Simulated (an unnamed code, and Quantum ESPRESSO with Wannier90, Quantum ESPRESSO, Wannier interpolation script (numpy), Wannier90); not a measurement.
# 1T MoClI monolayer: Hall conductivities by two programs

Aim: run one cell of 1T MoClI monolayer through two programs and see how far the Hall conductivities agree, and at what cost.

Method: PBE with U = 1 eV on Mo, plane waves, spinors with spin–orbit coupling; Wannier interpolation on the unnamed code's states, and Quantum ESPRESSO with Wannier90.

### 1. Set-up

The cell holds 3 atoms: 1 Mo, 1 Cl and 1 I. Its edges and angles: a = 3.766 Å, b = 3.766 Å, c = 16.130 Å, α = 90.0°, β = 90.0°, γ = 120.0°. own sheet built from covalent radii, 13 A of vacuum; start for a relaxation. Vacuum lies along c.

 

### 2. Coarse relaxation

The built sheet is only a guess, so atoms and in-plane cell are relaxed first, cheaply: no spin–orbit coupling and a coarse mesh. The height of the cell is held.

Contents of input.yaml:

```yaml
crystal:
  lattice:
    - [3.76614, 0.0, 0.0]
    - [-1.88307, 3.261573, 0.0]
    - [0.0, 0.0, 16.13]
  atoms:
    - { symbol: Mo, position: [0.0, 0.0, 0.5128934], spin: 2.0 }
    - { symbol: Cl, position: [0.33333333, 0.66666667, 0.59047898] }
    - { symbol: I, position: [0.66666667, 0.33333333, 0.39662762] }
magnetization:
  spin_polarized: true
kpoints:
  mp_grid: { grid: [5, 5, 1] }
scf:
  occupations: { method: fermi_dirac, width: 0.05 }
  max_iter: 100
hamiltonian:
  xc: pbe
  hubbard: { sites: [{ species: Mo, l: d, u_eff: 1.0 }] }
relax:
  adjacent_minimum: "off"
  f_tol: 0.05
  max_steps: 40
  cell: { fix: [c, alpha, beta] }
```

Started as:

```sh
dft run input.yaml --threads 4 --pin off --max-ram 10240MiB --backend cpu --events-out ev --progress --plain --runs-dir out
```

Numbers of over 12 decimals in the logs are rounded to 6 here.

The log of the run:

```text
Mo: projections on atomic orbitals take those of the free atom [Ar 3d10] 4s2 4p6 4d5 5s1, of charge +0.00 (hamiltonian.pseudopotentials.projection_atoms); the dataset's partial waves leave at most 6.0e-6 of an orbital's norm unspanned inside its sphere
[...]
cell:  # Å, volume = 200.6363 Å³
    - [3.789852, 1.755066537953483e-18, 0]
    - [-1.894926, 3.282108, 0]
    - [0, 0, 16.13]
  atoms:
    - { symbol: Mo, position: [-1.6834883738915856e-18, 0, 0.507583] }
    - { symbol: Cl, position: [0.333333, 0.666667, 0.591404] }
    - { symbol: I, position: [0.666667, 0.333333, 0.401013] }
[key lines of the parts left out:]
SCF converged after 8 iterations
Magnetization: 2.0000 μB (20.0000 up, 18.0000 down)
Free energy (F): -13547.598917 eV
Fermi energy:    1.675923 eV
P = ⅓ Tr σ = 0.0044 GPa (0.044 kbar)
```

It took 8.9 s on 4 threads of Arm Neoverse V2, shared host; peak memory 0.54 GiB; 31 s of CPU time.

Step by step:

```
step  energy less that of the first step (eV)  largest force component (eV/Å)  pressure (GPa)  volume (Å³)
   1                                   0.0000                          0.8027           -0.24       198.13
   2                                  -0.0448                          0.2457            0.49       197.52
   3                                  -0.0377                          0.3660           -0.51       201.06
   4                                  -0.0533                          0.0321            0.00       200.64
  5*                                  -0.0534                          0.0321            0.00       200.64
```

Relaxation steps marked * repeat the geometry before them on a plane-wave basis chosen anew for their cell, so energy and pressure can jump there. Relaxation step 3 was tried and not accepted.

The run keeps the 6 symmetry operations that it works with, so distortions that break them were not tested.

```
cell as run  before  after  change
      a (Å)   3.766  3.790  +0.6 %
      b (Å)   3.766  3.790  +0.6 %
```

The atoms that moved most (Å, along periodic axes as changes of fractional coordinates times the final cell, across vacuum about the mean position):

```csv
atom,dx,dy,dz,length
Mo1,0.000,0.000,-0.086,0.086
I3,0.000,0.000,0.071,0.071
Cl2,0.000,0.000,0.015,0.015
```

Final coordinates:

```xyz
3
Lattice="3.7899 0.0000 0.0000 -1.8949 3.2821 0.0000 0.0000 0.0000 16.1300" Properties=species:S:1:pos:R:3
Mo    0.0000    0.0000    8.1873
Cl    0.0000    2.1881    9.5393
I     1.8949    1.0940    6.4683
```

### 3. Relaxation

A finer mesh and a tighter force limit carry the relaxation on; a new start also renews the basis for the changed cell.

input.yaml, the sections that differ from step 2:

```yaml
crystal:
  lattice:
    - [3.7898524006, 0.0, 0.0]
    - [-1.8949262003, 3.2821084555, 0.0]
    - [0.0, 0.0, 16.13]
  atoms:
    - { symbol: Mo, position: [0.0, 0.0, 0.5075826819], spin: 2.0 }
    - { symbol: Cl, position: [0.3333333333, 0.6666666667, 0.591404127] }
    - { symbol: I, position: [0.6666666667, 0.3333333333, 0.4010131911] }
kpoints:
  mp_grid: { grid: [7, 7, 1] }
relax:
  adjacent_minimum: "off"
  f_tol: 0.01
  max_steps: 60
  cell: { fix: [c, alpha, beta] }
# magnetization, scf, hamiltonian: as in step 2
```

The log of the run:

```text
[...]
Crystal: 3 atoms, lattice volume = 200.636 Å³
Basis set: ecut = 420 eV, 3941 PW (Γ), exchange–correlation on 54×54×216 points (8 copies of the dense FFT grid, shifted against one another)
Bands: 24, of which v1, the nominal top of the filled ones, is band 19 counted from 1 (18 counted from 0)
Symmetry: 6 space group operations
[...]
Occupation matrices written to <dir>
--- Relaxed structure (5 steps of the walk, 4 accepted, 1 SCFs on fresh bases) ---
[...]
cell:  # Å, volume = 203.4916 Å³
    - [3.816724, 0, 0]
    - [-1.908362, 3.305380, 0]
    - [0, 0, 16.13]
  atoms:
    - { symbol: Mo, position: [-3.713836698389537e-19, 0, 0.506902] }
    - { symbol: Cl, position: [0.333333, 0.666667, 0.590646] }
    - { symbol: I, position: [0.666667, 0.333333, 0.402452] }
[key lines of the parts left out:]
SCF converged after 9 iterations
Magnetization: 2.0000 μB (20.0000 up, 18.0000 down)
Free energy (F): -13547.612947 eV
Fermi energy:    1.584360 eV
P = ⅓ Tr σ = -0.0031 GPa (-0.031 kbar)
```

The job ended after 14 s (4 threads; peak memory 0.55 GiB; 53 s of CPU time).

Relaxation path:

```
step  energy less that of the first step (eV)  largest force component (eV/Å)  pressure (GPa)  volume (Å³)
   1                                   0.0000                          0.1103            0.05       200.64
   2                                  -0.0018                          0.0482            0.14       202.28
   3                                   0.0006                          0.1644           -0.20       203.98
   4                                  -0.0023                          0.0130            0.01       203.24
   5                                  -0.0023                          0.0048            0.00       203.49
  6*                                  -0.0024                          0.0048            0.00       203.49
```

Relaxation steps marked * repeat the geometry before them on a plane-wave basis chosen anew for their cell, so energy and pressure can jump there. Relaxation step 3 was tried and not accepted.

The run keeps the 6 symmetry operations that it works with, so distortions that break them were not tested.

```csv
cell as run,before,after,change
a (Å),3.790,3.817,+0.7 %
b (Å),3.790,3.817,+0.7 %
```

The atoms that moved most (Å, along periodic axes as changes of fractional coordinates times the final cell, across vacuum about the mean position):

| atom | dx | dy | dz | length |
| --- | --- | --- | --- | --- |
| I3 | 0.000 | 0.000 | 0.023 | 0.023 |
| Cl2 | 0.000 | 0.000 | -0.012 | 0.012 |
| Mo1 | 0.000 | 0.000 | -0.011 | 0.011 |

Final coordinates:

```
Mo Cl I
1.0
     3.81672    0.00000    0.00000
    -1.90836    3.30538    0.00000
     0.00000    0.00000   16.13000
Mo Cl I
1 1 1
Direct
  0.00000 0.00000 0.50690
  0.33333 0.66667 0.59065
  0.66667 0.33333 0.40245
```

The relaxations use PAW potentials, the runs below norm-conserving ones.

### 4. SCF on spinors, the unnamed code

Anomalous and spin Hall currents need spin–orbit coupling here, so the states are spinors from the start. The run fixes the density and the energy scale for the windows of the Wannier step. With the coupling on, the direction of the moments lowers the symmetry and decides which components may be finite. A path through the zone is solved too, as a test for the model.

Starting order: parallel moments, majority spin along (0.00, 0.00, 1.00).

Contents of input.yaml:

```yaml
crystal:
  lattice:
    - [3.8167240952, 0.0, 0.0]
    - [-1.9083620476, 3.3053800257, 0.0]
    - [0.0, 0.0, 16.13]
  atoms:
    - { symbol: Mo, position: [0.0, 0.0, 0.5069020205], spin: 2.0, spin_axis: [0.0, 0.0, 1.0] }
    - { symbol: Cl, position: [0.3333333333, 0.6666666667, 0.59064569] }
    - { symbol: I, position: [0.6666666667, 0.3333333333, 0.4024522895] }
kpoints:
  mp_grid: { grid: [6, 6, 1] }
  band_path:
    path:
      - [0.0, 0.0, 0.0]
      - [0.5, 0.0, 0.0]
      - [0.3333333333, 0.3333333333, 0.0]
      - [0.0, 0.0, 0.0]
    npoints: 15
scf:
  occupations: { method: fermi_dirac, width: 0.05 }
  n_extra_bands: 10
  max_iter: 120
hamiltonian:
  xc: pbe
  pseudopotentials: { kind: nc_fr }
  hubbard: { sites: [{ species: Mo, l: d, u_eff: 1.0 }] }
magnetization:
  noncollinear: true
  spin_orbit: true
basis:
  ecutwfc: 870.0
output:
  write_bands: true
  eigenvalues: true
checkpoint:
  write: ck
```

The log of the run:

```text
Warning: basis.ecutwfc = 870 eV is below the records' recommended 1088.45545 eV, and the density's cutoff is lower with it unless basis.ecutrho_ratio is high enough to keep the records' density cutoff: compare with a run at a higher cutoff
[...]
Crystal: 3 atoms, lattice volume = 203.492 Å³
Basis set: ecut = 870 eV, 11819 PW (Γ)
[...]
k-point 0: bands = [... 24 lower, -0.8467, -0.8054, -0.4745, 0.7933, 0.8820, 1.4912, 2.3123, 2.5393, ... 6 higher]
  k-point 1: bands = [... 24 lower, -0.8644, -0.3745, -0.0843, 0.7908, 1.3288, 1.7746, 1.8850, 2.3497, ... 6 higher]
  k-point 2: bands = [... 24 lower, -1.1286, -0.0673, 0.1298, 0.5143, 1.9573, 2.1905, 2.2657, 2.4414, ... 6 higher]
  k-point 9: bands = [... 24 lower, -0.5383, -0.2161, 0.2627, 1.7553, 1.7647, 1.8466, 1.9779, 2.5822, ... 6 higher]
Occupation matrices written to <dir>
[key lines of the parts left out:]
SCF converged after 18 iterations
Magnetization: |M| = 1.9978 μB,  M = (+0.0000, +0.0000, +1.9978) μB
Free energy (F): -2709.923626 eV
Fermi energy:    1.230766 eV
```

The job ended after 63 s (4 threads; peak memory 2.5 GiB; 4.2 min of CPU time).

This step gave:

| Property | Result |
| --- | --- |
| Fermi energy | 1.231 eV |
| magnetization | 1.998 μB |

The run ends ferromagnetic, in the typed pattern.

The cutoff lies under the one recommended for these potentials, to save time; total energies need not be converged at it.

### 5. Topological invariants

The run restarts from the converged density, follows the filled states over planes of the zone, and reads parities where the symmetry of the state allows it.

input.yaml, the sections that differ from step 4:

```yaml
kpoints:
  mp_grid: { grid: [6, 6, 1] }
checkpoint:
  read: ck
output:
  topological_invariants: true
# crystal, scf, hamiltonian, magnetization, basis: as in step 4
```

The log of the run:

```text
[...]
Crystal: 3 atoms, lattice volume = 203.492 Å³
Basis set: ecut = 870 eV, 11819 PW (Γ)
Bands: 38, of which v1, the nominal top of the filled ones, is band 28 counted from 1 (27 counted from 0)
Symmetry: 3 space group operations + 3 with time reversal
[...]
k-points: 10 of 36 (time reversal used)
[...]
the run has no time-reversal symmetry; each plane has a Chern number C
  bands 28 and 29 are separated throughout the plane, as estimated from the states at the SCF's k-points
  smallest direct gap kept (no minimum is searched for): 0.0094 eV, known to 2.6e-4 eV, at k = (-0.3333, -0.3333, 0.0000) in reciprocal vectors
  plane       C
  k3 = 0      1
[key lines of the parts left out:]
Converged-ψ floor refinement (derivative, response, wavefunction or occupation consumer): ⟨swp⟩=9.3  Hψ=1830  notcnv=0
SCF converged after 3 iterations
Magnetization: |M| = 1.9978 μB,  M = (+0.0000, -0.0000, +1.9978) μB
Free energy (F): -2709.923626 eV
Fermi energy:    1.230747 eV
```

Elapsed: 66 s, on 4 threads; peak memory 4.1 GiB.

Planes of the zone:

```
normal   place          result
    b3  centre  Chern number 1
```

A finite Chern number means a quantised Hall conductance where the Fermi energy lies in the gap. But these bands overlap the next ones in energy by 0.87 eV, so the system conducts: the index belongs to the lowest 28 bands, and no quantised response follows.

### 6. Overlaps and projections

Hall sums need up to millions of k-points, far too many to solve directly. Wannier functions carry the Hamiltonian from a coarse mesh to any point. States in the frozen window are kept exactly on the mesh, and the wide outer window gives the s and p orbitals states to project on.

Trial orbitals: Mo 5s, Mo 4d, Cl 3s, Cl 3p, I 5s and I 5p (28 spinor functions). The windows are counted from the Fermi energy of the run before: outer to 10.0 eV above it, frozen to 1.9 eV.

input.yaml, the sections that differ from step 5:

```yaml
checkpoint:
  read: ck
  post_process_only: true
output:
  wannier:
    kmesh: [4, 4, 1]
    projections:
      - { species: Mo, l: s, shell: 5 }
      - { species: Mo, l: d, shell: 4 }
      - { species: Cl, l: s, shell: 3 }
      - { species: Cl, l: p, shell: 3 }
      - { species: I, l: s, shell: 5 }
      - { species: I, l: p, shell: 5 }
    seedname: w
    disentanglement:
      window: [-16.18, 11.23]
      frozen_window: [-16.18, 3.17]
      conv_tol: 1.0e-07
      mix: 0.5
    minimise: true
    conv_tol: 1.0e-05
    max_iter: 1500
    write_tb: true
    ahc: { kmesh: [16, 16, 1], sigma_tolerance_s_per_cm: 25.0 }
# crystal, kpoints, scf, hamiltonian, magnetization, basis: as in step 5
```

The log of the run:

```text
[...]
davidson cushion auto → off  (block headroom 10 ≥ Hubbard manifold empty extent 5; pin scf.eigensolver.cushion to override)
Crystal: 3 atoms, lattice volume = 203.492 Å³
Basis set: ecut = 870 eV, 11819 PW (Γ)
Bands: 38, of which v1, the nominal top of the filled ones, is band 28 counted from 1 (27 counted from 0)
Symmetry: 3 space group operations + 3 with time reversal
[...]
WARN: <dir> 172 periodic images of 172 elements of H(R) lie 4.88e-4 to 1.95e-3 Å beyond their element's nearest image, near the 9.77e-4 Å window within which an element is shared among its images; whether they share it moves the interpolated H(k) by 4.6e-2 eV (Frobenius norm, root mean square over the Brillouin zone); at the model's own mesh points H(k) does not change
[key lines of the parts left out:]
Magnetization: |M| = 1.9978 μB,  M = (+0.0000, -0.0000, +1.9978) μB
Free energy (F): -2709.923626 eV
Fermi energy:    1.230766 eV
```

It took 87 s on 4 threads; peak memory 2.4 GiB.

Numbers from this step:

* gauge-invariant spread: 35.06 Å²
* total spread: 40.93 Å²
* line searches of the spread: 56
* subspace iterations: 148
* mean miss of frozen states between mesh points: 0.008543 eV

The run warns that some states missed the solver's threshold; the test on the path below shows whether that reached the model.

[end of part 1 of 3]

[Logs and program files are shortened in this print: banners, set-up blocks, solver, clock and traceback lines can be left out without a mark of their own.]

[Logs are printed without paths, hosts, clocks, repeated set-up lines and the standing remarks that a program may print on its own settings, such as how far it seeks lower states.]

[Hosts, paths, dates, database ids (printed as entryN), source tags and the programs' standing remarks are cut or masked in the printed files.]

[Where a cell is said to come from a database of computed structures, the database is the Materials Project.]

[Lattice constants of own cells that a recipe calls measured were typed without a cited source.]

[This study's Quantum ESPRESSO runs used version 7.5.]
